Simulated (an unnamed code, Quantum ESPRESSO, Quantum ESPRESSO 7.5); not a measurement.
# F-AlN-H chair, 1 layer in a field-effect set-up

How rigid are the bands of F-AlN-H chair, 1 layer under field-effect doping?

Calculated with Quantum ESPRESSO 7.5; plane-wave DFT, LDA, GBRV ultrasoft pseudopotentials (geometry by the unnamed code with PAW datasets; geometry under PBE).

## Step 1: Starting point

The cell holds 4 atoms: 1 H, 1 N, 1 Al and 1 F. Its edges and angles: a = 3.168 Å, b = 3.168 Å, c = 25.440 Å, α = 90.0°, β = 90.0°, γ = 120.0°. Vacuum lies along c.

As a file:

```cif
data_structure
_symmetry_space_group_name_H-M 'P 1'
_symmetry_Int_Tables_number 1
_cell_length_a 3.1680
_cell_length_b 3.1680
_cell_length_c 25.4400
_cell_angle_alpha 90.000
_cell_angle_beta 90.000
_cell_angle_gamma 120.000
_cell_volume 221.11
loop_
_atom_site_label
_atom_site_type_symbol
_atom_site_fract_x
_atom_site_fract_y
_atom_site_fract_z
_atom_site_occupancy
H1 H 0.66667 0.33333 0.43239 1
N2 N 0.66667 0.33333 0.47248 1
Al3 Al 0.33333 0.66667 0.49764 1
F4 F 0.33333 0.66667 0.56761 1
```

This sheet is a model structure: its symmetry is held, and its stability is not tested here.

## Step 2: Geometry from the unnamed code

The geometry comes first, from a plane-wave PAW code, so that the later runs on this slab share one structure.

input.yaml

```yaml
crystal:
  lattice:
    - [3.168, 0.0, 0.0]
    - [-1.584, 2.7435684792, 0.0]
    - [0.0, 0.0, 25.44]
  atoms:
    - { symbol: H, position: [0.6666666667, 0.3333333333, 0.4323899371] }
    - { symbol: "N", position: [0.6666666667, 0.3333333333, 0.4724842767] }
    - { symbol: Al, position: [0.3333333333, 0.6666666667, 0.4976415094] }
    - { symbol: F, position: [0.3333333333, 0.6666666667, 0.5676100629] }
kpoints:
  mp_grid: { grid: [12, 12, 1] }
hamiltonian:
  xc: pbe
scf:
  occupations: { method: fermi_dirac, width: 0.05 }
  convergence: { dr2_threshold: 1.0e-08 }
efield:
  axis: 3
  dipole_correction: true
  ramp_position: 0.97
  ramp_width: 0.04
relax:
  f_tol: 0.01
  cell: { fix: [c, alpha, beta] }
output:
  write_potential: true
  write_density: true
  volumetric_format: npy
```

The run is started by

```bash
$ dft run input.yaml --threads 4 --pin off --max-ram 8192MiB --backend cpu --events-out ev --progress --plain --runs-dir out
```

Numbers of over 12 decimals in the logs are rounded to 6 here.

The log of the run:

```text
Warning: relax.cell: scf.convergence.dr2_threshold = 1e-8 eV is looser than the 4e-10 eV advised for a relaxation that steers and ends on the stress (1e-10 eV for each atom of the cell: 4). What an SCF threshold leaves in a stress goes as its square root, and in the free energy as the threshold itself, and one threshold admits the most on a small cell: [figures from the program's tests cut] Set scf.convergence.dr2_threshold to 4e-10 eV or tighter. The threshold is an SCF's pass mark: one that does not reach it within its budget of iterations ends unconverged, or closes short of it on a stop that the run arms, and scf.convergence.dr2_threshold's page says what that costs each kind of run
Engine: dft, aarch64-unknown-linux-gnu
Pseudopotentials: kind: paw
Pseudopotential: H, paw, valence charge 1, recommended cutoff 420 eV (normal), H.paw
Pseudopotential: N, paw, valence charge 5, recommended cutoff 420 eV (normal), N.paw
Pseudopotential: Al, paw, valence charge 3, recommended cutoff 420 eV (normal), Al.paw
Pseudopotential: F, paw, valence charge 7, recommended cutoff 420 eV (normal), F.paw
Functional definition: PBE
  parameter kappa = 0.804
  parameter beta = 0.066725
  exchange = pbe_x(kappa = kappa, mu = beta*pi^2/3)
  correlation = pbe_c(beta = beta)
Crystal: 4 atoms, lattice volume = 221.115 Å³
Basis set: ecut = 420 eV, 4309 PW (Γ), exchange–correlation on 48×48×360 points (8 copies of the dense FFT grid, shifted against one another)
Bands: 12, of which v1, the nominal top of the filled ones, is band 8 counted from 1 (7 counted from 0)
Symmetry: 6 space group operations
Space group: P3m1 (ITA 156), of the structure as read, at distance tolerance 6.0e-5 Å
k-points: 19 of 144 (time reversal used)
Non-local potential: H, projectors of the file, l = 0: 2, l = 1: 1
Non-local potential: N, projectors of the file, l = 0: 2, l = 1: 2, l = 2: 1
Non-local potential: Al, projectors of the file, l = 0: 2, l = 1: 2, l = 2: 1
Non-local potential: F, projectors of the file, l = 0: 2, l = 1: 2, l = 2: 1
PAW form: soft (Blöchl's): semilocal exchange-correlation on the pseudo side does not see the compensation charge
PAW one-centre angular grid: H, 110 points (default); XC on 64 Gauss nodes
PAW one-centre angular grid: N, 110 points (default); XC on 64 Gauss nodes
PAW one-centre angular grid: Al, 110 points (default); XC on 64 Gauss nodes
PAW one-centre angular grid: F, 110 points (default); XC on 64 Gauss nodes
Initial density: superposition of atomic densities (neutral atoms: chi_scale 0, normalization atom), corrected by the library's trained network
Initial wavefunctions: pseudopotential atomic-orbital guess
Functional: x = pbe(κ = 0.804, μ = 0.219515), c = pbe(β = 0.066725)
SCF iter   1: F=—  HF=-1748.918173 eV  |F-HF|=—  |Δ(HF+E_count)|=         —  Δρ=1.72e-3  dr2=1.55e-2  ethr=1.77e-3  p=-0.368 e·Å  D=-3.01e-1 V/Å  ΔV_dip=7.65 eV  dr2_dipole=3.20e-3  V_vac-E_F(+/−)=10.02/2.37 eV  ⟨swp⟩=8.8  Hψ=1915  notcnv=0
efield: sawtooth ramp at fractional position 0.9700 (set: `efield.ramp_position`, or a place that a band, a saddle search or an elastic batch's reference lends), width 0.0400; the density the first Hamiltonian is built on has a dipole p = -0.368 e·Å; the dipole correction subtracts the counter field D = -3.01e-1 V/Å, which shifts the + side's vacuum level by +7.65 eV against the − side's; the planar-averaged density in the ramp window peaks in size at 1.8e-6 e/Å³
preconditioner: auto → none  [insulator: Δε(μ)=2.082 eV  Ē_g=12.337 eV  σ=0.050 eV  W_gap=1.00  n_scr=14 (ndim 8)  ℏωp=10.0 eV  f_vac=0.758  D(μ)=0.00/eV (n_scr^D=0)  ε∞_Penn≈1.7]
SCF iter   2: F=—  HF=-1748.920673 eV  |F-HF|=—  |Δ(HF+E_count)|=   2.50e-3  Δρ=2.41e-3  dr2=1.52e-2  ethr=9.70e-5  p=-0.412 e·Å  D=-3.37e-1 V/Å  ΔV_dip=8.57 eV  dr2_dipole=8.25e-4  V_vac-E_F(+/−)=10.37/1.80 eV  ⟨swp⟩=3.2  Hψ=613  notcnv=0
SCF iter   3: F=—  HF=-1748.918105 eV  |F-HF|=—  |Δ(HF+E_count)|=   2.57e-3  Δρ=6.85e-4  dr2=1.26e-3  ethr=9.50e-5  p=-0.398 e·Å  D=-3.25e-1 V/Å  ΔV_dip=8.28 eV  dr2_dipole=1.32e-4  V_vac-E_F(+/−)=10.25/1.97 eV  ⟨swp⟩=2.5  Hψ=420  notcnv=0
SCF iter   4: F=—  HF=-1748.918710 eV  |F-HF|=—  |Δ(HF+E_count)|=   6.05e-4  Δρ=2.40e-4  dr2=1.46e-4  ethr=7.85e-6  p=-0.405 e·Å  D=-3.31e-1 V/Å  ΔV_dip=8.43 eV  dr2_dipole=9.11e-6  V_vac-E_F(+/−)=10.29/1.86 eV  ⟨swp⟩=2.5  Hψ=558  notcnv=0
SCF iter   5: F=—  HF=-1748.918832 eV  |F-HF|=—  |Δ(HF+E_count)|=   1.23e-4  Δρ=6.55e-5  dr2=7.44e-6  ethr=9.14e-7  p=-0.408 e·Å  D=-3.34e-1 V/Å  ΔV_dip=8.49 eV  dr2_dipole=2.53e-8  V_vac-E_F(+/−)=10.32/1.83 eV  ⟨swp⟩=2.2  Hψ=427  notcnv=0
SCF iter   6: F=—  HF=-1748.919055 eV  |F-HF|=—  |Δ(HF+E_count)|=   2.23e-4  Δρ=2.73e-5  dr2=1.36e-6  ethr=4.65e-8  p=-0.408 e·Å  D=-3.34e-1 V/Å  ΔV_dip=8.49 eV  dr2_dipole=1.31e-8  V_vac-E_F(+/−)=10.32/1.83 eV  ⟨swp⟩=2.2  Hψ=455  notcnv=0
SCF iter   7: F=—  HF=-1748.919057 eV  |F-HF|=—  |Δ(HF+E_count)|=   1.43e-6  Δρ=7.78e-6  dr2=7.34e-8  ethr=8.52e-9  p=-0.408 e·Å  D=-3.34e-1 V/Å  ΔV_dip=8.49 eV  dr2_dipole=1.27e-10  V_vac-E_F(+/−)=10.32/1.83 eV  ⟨swp⟩=2.3  Hψ=348  notcnv=0
SCF iter   8: F=-1748.919057 eV  HF=-1748.919057 eV  |F-HF|=1.49e-8  |Δ(HF+E_count)|=   2.40e-7  Δρ=2.57e-6  dr2=5.50e-9  ethr=6.25e-11  p=-0.408 e·Å  D=-3.34e-1 V/Å  ΔV_dip=8.49 eV  dr2_dipole=1.58e-11  V_vac-E_F(+/−)=10.33/1.83 eV  ⟨swp⟩=10.6  Hψ=1583  notcnv=0
SCF 1 converged in 8 iterations: F = -1748.919057 eV  dr2 = 5.50e-9
  greatest PAW one-centre occupation: 0.932 electrons in one spin orbital (limit 2), on the F atom at site 3 (counted from 0), in its partial waves of l = 0
relax step   1: F+E_penalty+E_count = -1748.91905694 eV  Δ(F+E_penalty+E_count) = +0.000e0 eV  max|allowed force component| = 3.590e0 eV/Å  Δτ_max = 0.0000 Å  P = -1.212 GPa  Ω = 221.115 Å³  fix = [c, alpha, beta]  reactions: c -3.855 GPa  (8 SCF iters, accepted)
Crystal: 4 atoms, lattice volume = 220.586 Å³
Basis set: ecut = 420 eV, 4273 PW (Γ), exchange–correlation on 48×48×360 points (8 copies of the dense FFT grid, shifted against one another)
Initial density: handed on by an earlier stage of this run
Initial wavefunctions: those handed on with the density
iter 1 solved again at ethr=1.46e-4 eV; its pass at ethr=3.10e-3 eV (dr2=2.33e-2 eV) is discarded
SCF iter   1: F=—  HF=-1749.125407 eV  |F-HF|=—  |Δ(HF+E_count)|=         —  Δρ=3.57e-3  dr2=2.40e-2  ethr=1.46e-4  p=-0.407 e·Å  D=-3.34e-1 V/Å  ΔV_dip=8.49 eV  dr2_dipole=1.84e-3  V_vac-E_F(+/−)=10.51/2.02 eV  ⟨swp⟩=1.2  Hψ=1828  notcnv=0
[...]
SCF iter   8: F=—  HF=-1749.172780 eV  |F-HF|=—  |Δ(HF+E_count)|=   1.23e-8  Δρ=2.94e-6  dr2=1.02e-8  ethr=6.25e-11  p=-0.337 e·Å  D=-2.76e-1 V/Å  ΔV_dip=7.02 eV  dr2_dipole=3.62e-10  V_vac-E_F(+/−)=9.64/2.62 eV  ⟨swp⟩=8.4  Hψ=1669  notcnv=0
SCF iter   9: F=-1749.172780 eV  HF=-1749.172780 eV  |F-HF|=1.61e-10  |Δ(HF+E_count)|=   4.81e-9  Δρ=3.30e-7  dr2=1.12e-10  ethr=6.25e-11  p=-0.337 e·Å  D=-2.76e-1 V/Å  ΔV_dip=7.02 eV  dr2_dipole=3.91e-14  V_vac-E_F(+/−)=9.64/2.62 eV  ⟨swp⟩=9.0  Hψ=1406  notcnv=0
SCF 3 converged in 9 iterations: F = -1749.172780 eV  dr2 = 1.12e-10
  greatest PAW one-centre occupation: 0.933 electrons in one spin orbital (limit 2), on the F atom at site 3 (counted from 0), in its partial waves of l = 0
relax step   3: F+E_penalty+E_count = -1749.17277958 eV  Δ(F+E_penalty+E_count) = -5.723e-2 eV  max|allowed force component| = 1.327e0 eV/Å  Δτ_max = 0.0850 Å  P = +0.489 GPa  Ω = 221.274 Å³  energy of the carried Pulay correction = -1.162e-4 eV  fix = [c, alpha, beta]  reactions: c +1.565 GPa  (9 SCF iters, accepted)
[...]
relax step   4: F+E_penalty+E_count = -1749.19678208 eV  Δ(F+E_penalty+E_count) = -2.400e-2 eV  max|allowed force component| = 4.759e-2 eV/Å  Δτ_max = 0.0290 Å  P = -0.006 GPa  Ω = 220.970 Å³  energy of the carried Pulay correction = +1.059e-4 eV  fix = [c, alpha, beta]  reactions: c +0.003 GPa  (8 SCF iters, accepted)
[...]
relax step   5: F+E_penalty+E_count = -1749.19683602 eV  Δ(F+E_penalty+E_count) = -5.394e-5 eV  max|allowed force component| = 3.408e-2 eV/Å  Δτ_max = 0.0012 Å  P = -0.001 GPa  Ω = 220.922 Å³  energy of the carried Pulay correction = +1.416e-4 eV  fix = [c, alpha, beta]  reactions: c +0.030 GPa  (5 SCF iters, accepted)
[...]
relax step   6: F+E_penalty+E_count = -1749.19690135 eV  Δ(F+E_penalty+E_count) = -6.533e-5 eV  max|allowed force component| = 1.872e-3 eV/Å  Δτ_max = 0.0004 Å  P = +0.002 GPa  Ω = 220.853 Å³  energy of the carried Pulay correction = +1.921e-4 eV  fix = [c, alpha, beta]  reactions: c +0.015 GPa  (5 SCF iters, accepted)
Initial wavefunctions: pseudopotential atomic-orbital guess (no wavefunctions were taken with the density)
iter 1 solved again at ethr=2.16e-7 eV; its pass at ethr=3.10e-3 eV (dr2=3.45e-5 eV) is discarded
SCF iter   1: F=—  HF=-1749.196315 eV  |F-HF|=—  |Δ(HF+E_count)|=         —  Δρ=7.94e-6  dr2=3.79e-8  ethr=2.16e-7  p=-0.350 e·Å  D=-2.87e-1 V/Å  ΔV_dip=7.30 eV  dr2_dipole=3.50e-10  V_vac-E_F(+/−)=9.80/2.50 eV  ⟨swp⟩=3.8  Hψ=2658  notcnv=0
efield: sawtooth ramp at fractional position 0.9700 (set: `efield.ramp_position`, or a place that a band, a saddle search or an elastic batch's reference lends), width 0.0400; the density the first Hamiltonian is built on has a dipole p = -0.350 e·Å; the dipole correction subtracts the counter field D = -2.87e-1 V/Å, which shifts the + side's vacuum level by +7.30 eV against the − side's; the planar-averaged density in the ramp window peaks in size at 1.4e-6 e/Å³
preconditioner: auto → none  [insulator: Δε(μ)=3.071 eV  Ē_g=12.697 eV  σ=0.050 eV  W_gap=1.00  n_scr=14 (ndim 8)  ℏωp=10.0 eV  f_vac=0.771  D(μ)=0.00/eV (n_scr^D=0)  ε∞_Penn≈1.6]
SCF iter   2: F=—  HF=-1749.196674 eV  |F-HF|=—  |Δ(HF+E_count)|=   3.58e-4  Δρ=5.15e-6  dr2=4.62e-8  ethr=2.37e-10  p=-0.350 e·Å  D=-2.87e-1 V/Å  ΔV_dip=7.30 eV  dr2_dipole=1.80e-9  V_vac-E_F(+/−)=9.80/2.50 eV  ⟨swp⟩=3.5  Hψ=577  notcnv=0
SCF iter   3: F=-1749.196674 eV  HF=-1749.196674 eV  |F-HF|=2.21e-9  |Δ(HF+E_count)|=   8.46e-9  Δρ=2.40e-6  dr2=2.87e-9  ethr=6.25e-11  p=-0.350 e·Å  D=-2.87e-1 V/Å  ΔV_dip=7.30 eV  dr2_dipole=1.92e-12  V_vac-E_F(+/−)=9.80/2.50 eV  ⟨swp⟩=10.7  Hψ=1926  notcnv=0
SCF 7 converged in 3 iterations: F = -1749.196674 eV  dr2 = 2.87e-9
relax step   7: F+E_penalty+E_count = -1749.19667356 eV  Δ(F+E_penalty+E_count) = +2.278e-4 eV  max|allowed force component| = 1.913e-3 eV/Å  Δτ_max = 0.0000 Å  P = -0.004 GPa  Ω = 220.853 Å³  fix = [c, alpha, beta]  reactions: c -0.004 GPa  stress off target by 4.38e-3 GPa on what of the cell is left free  SCF on the basis re-selected at this cell (its energy is not comparable with the rows above)  (3 SCF iters)
basis re-selected at this cell: Δ(F+E_penalty+E_count) = +2.278e-4 eV, ΔP = -0.006 GPa vs the last step (what re-selecting the basis moved, of the pressure what is left beyond the Pulay correction that the steps carried, after the strain that the cell walked since its last selection, with what the two solves' SCF thresholds leave and, on support functions, any second-order correction that the steps lacked; it is no m [...]
WARN: The input density's exchange-correlation potential varies sharply where the density is thin. Do not read a vacuum level from v_tot or v_xc, or from such a field of the output density. On a cell that repeats whose density bears no net charge and no dipole along the vacuum's axis use v_es (v_loc + v_h of the components); under efield.dipole_correction with no amplitude use v_es + v_field, which holds any external [...]
SCF converged after 3 iterations
Free energy (F): -1749.196674 eV
Harris-Foulkes:  -1749.196674 eV  (|F-HF|=2.21e-9)
Internal energy: -1749.196674 eV  (E = F + TS)
E sigma→0 (E₀):  -1749.196674 eV
Fermi energy:    -4.246132 eV
Dipole field:    D = -0.286912 V/Å  (p = -0.350179 e·Å, saw-weighted, corrected)
Work function:   Φ+ = 9.8004 eV   Φ− = 2.5013 eV
Levels:          The Fermi level and band energies are counted from a zero that moves with the ramp; work functions are not
--- Per-component energies (eV) ---
  E_band       = -185.775993
  E_kinetic    = 377.960174
  E_local      = -8829.146552  (includes V_loc(G=0)·N_el)
  E_nonlocal   = 130.251784
  E_hartree    = 4221.042898
  E_xc         = -189.299531
  E_vxc        = -219.962697  (∫ρ·V_xc dr)
  E_paw        = -796.225748  (= ΣΔE_a)
  E_vpaw       = -90.030608  (= ΣTr[D̂ρ^β])
  E_aug_tail   = 0.000861  (compensation charges beyond the density's cutoff)
  E_efield     = 0.050235  (sawtooth field / dipole correction)
  E_vefield    = 3.064914  (∫n·V_field dr)
  E_ewald      = 3336.169205
  E_smearing   = -0.000000  (= −TS)
  E_closure    = 0.000000  (closes the sum)
  Σ components = -1749.196674   (vs F -1749.196674, Δ=0.00e0)
--- Forces (eV/Å), atoms counted from 1 ---
  atom   1  H     -0.00000000    -0.00000000     0.00116108
  atom   2  N      0.00000000     0.00000000     0.00038316
  atom   3  Al    -0.00000000    -0.00000000     0.00031115
  atom   4  F      0.00000000     0.00000000    -0.00193159
  max |Σ_I F_I| component: 7.62e-5 eV/Å
--- Stress (GPa, compression-positive) ---
       -0.004378       0.000000      -0.000000
        0.000000      -0.004378      -0.000000
       -0.000000      -0.000000      -0.004353
  P = ⅓ Tr σ = -0.0044 GPa (-0.044 kbar)
--- Band table (eV; the first three rows and the last of 19) ---
  k-point 0: bands = [... 4 lower, -6.3140, -6.3140, -5.8502, -5.8502, -2.7795, -1.4570, -0.6282, 0.3464]
  k-point 1: bands = [... 4 lower, -6.6165, -6.3849, -5.9668, -5.8562, -2.6018, -1.3057, -0.4396, 0.5647]
  k-point 2: bands = [... 4 lower, -7.1777, -6.5621, -6.2038, -5.8811, -2.1584, -0.8751, 0.0434, 1.1173]
  k-point 18: bands = [... 4 lower, -9.1490, -7.2739, -6.6391, -6.5670, 2.4377, 2.4863, 2.4864, 3.5114]
--- Relaxed structure (6 steps of the walk, 6 accepted, 1 SCFs on fresh bases) ---
  F+E_penalty+E_count = -1749.19667356 eV   max|allowed force component| = 1.913e-3 eV/Å   (the final SCF, on the basis selected at the relaxed cell)
  cell:  # Å, volume = 220.8527 Å³
    - [3.166121, 0.0, 0]
    - [-1.583060, 2.741941, 0]
    - [0, 0, 25.44]
  atoms:
    - { symbol: H, position: [0.666667, 0.333333, 0.433239] }
    - { symbol: N, position: [0.666667, 0.333333, 0.473633] }
    - { symbol: Al, position: [0.333333, 0.666667, 0.499510] }
    - { symbol: F, position: [0.333333, 0.666667, 0.563744] }
```

It took 7.9 s on 4 threads of Arm Neoverse V2, shared host; peak memory 0.47 GiB.

Step by step:

```
step  energy less that of the first step (eV)  largest force component (eV/Å)  pressure (GPa)  volume (Å³)
   1                                   0.0000                          3.5904           -1.21       221.11
   2                                  -0.1965                          2.0425           -0.78       220.59
   3                                  -0.2537                          1.3273            0.49       221.27
   4                                  -0.2777                          0.0476           -0.01       220.97
   5                                  -0.2778                          0.0341            0.00       220.92
   6                                  -0.2778                          0.0019            0.00       220.85
  7*                                  -0.2776                          0.0019            0.00       220.85
```

Relaxation steps marked * repeat the geometry before them on a plane-wave basis chosen anew for their cell, so energy and pressure can jump there.

Forces are held to the 6 operations that the run works with; a distortion that breaks them can't arise in this run.

```
cell as run  before  after  change
      a (Å)   3.168  3.166  -0.1 %
      b (Å)   3.168  3.166  -0.1 %
```

The atoms that moved most (Å, along periodic axes as changes of fractional coordinates times the final cell, across vacuum about the mean position):

```
atom     dx     dy      dz  length
  F4  0.000  0.000  -0.098   0.098
 Al3  0.000  0.000   0.048   0.048
  N2  0.000  0.000   0.029   0.029
  H1  0.000  0.000   0.022   0.022
```

Read from the output:

* free energy: -1749.1967 eV
* Fermi energy: -4.246 eV
* gap by band count: 3.071 eV
* symmetry operations: 6
* dipole along the normal: -0.3502 e·Å
* vacuum level at the upper face over a Fermi level inside the gap: 9.800 eV
* vacuum level at the lower face over a Fermi level inside the gap: 2.501 eV

(Continued in part 2 of 7.)

[Logs are printed without paths, hosts, clocks, repeated set-up lines and the standing remarks that a program may print on its own settings, such as how far it seeks lower states.]

[Hosts, paths, dates, database ids (printed as entryN), source tags and the programs' standing remarks are cut or masked in the printed files.]

[Maps of the electrostatic potential energy from the unnamed code leave out the sawtooth potential of an applied field or a dipole correction, so their vacuum need not be flat; planar profiles and work functions include it.]
